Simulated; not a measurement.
Records of electronic-structure calculations.

```
! title: Ag2BiRuO4, from a guessed structure to a relaxed one
! method: DFT, PBE, plane-wave PAW, files of the set soft_1, scalar-relativistic, no spin, cell and ions relaxed at zero pressure; PAW set soft_1 (and 1 further level or step)
! program: unnamed code
! settings of one run: cutoff 420 eV, 8×8×8 k-mesh, Fermi-Dirac occupations, smearing width 0.05 eV, PAW set soft 1
! cost: 2 runs, 2.9 min in all on 4 threads of Arm Neoverse V1, shared host (the runs of this entry)
! notes: This run has no spin polarisation although its electron count is odd. Bands cross the Fermi level, so it is a metal or semimetal at this level. The electron count is odd, which forces that without spin polarisation or a larger cell. Spin-orbit coupling is left out, which can matter for elements this heavy. The runs have no spin, and magnetism wasn’t tested.
! space group, relaxed: I-4m2
! conventional cell: a = 4.567, b = 4.567, c = 10.781 Å; α = 90.0°, β = 90.0°, γ = 90.0°
! volume per atom: 14.06 Å³ (guess 12.75)
CELL_PARAMETERS angstrom
-2.28367 2.28367 5.39038
2.28367 -2.28367 5.39038
2.28367 2.28367 -5.39038
ATOMIC_POSITIONS crystal
Bi 0.75000 0.25000 0.50000
Ag 0.25000 0.75000 0.50000
Ag 0.50000 0.50000 0.00000
Ru 0.00000 0.00000 0.00000
O 0.81432 0.81432 0.00000
O 0.97360 0.47360 0.50000
O 0.18568 0.18568 0.00000
O 0.52640 0.02640 0.50000
```

[Logs are printed without paths, hosts, clocks, repeated set-up lines and the standing remarks that a program may print on its own settings, such as how far it seeks lower states.]

[Hosts, paths, dates, database ids (printed as entryN), source tags and the programs' standing remarks are cut or masked in the printed files.]
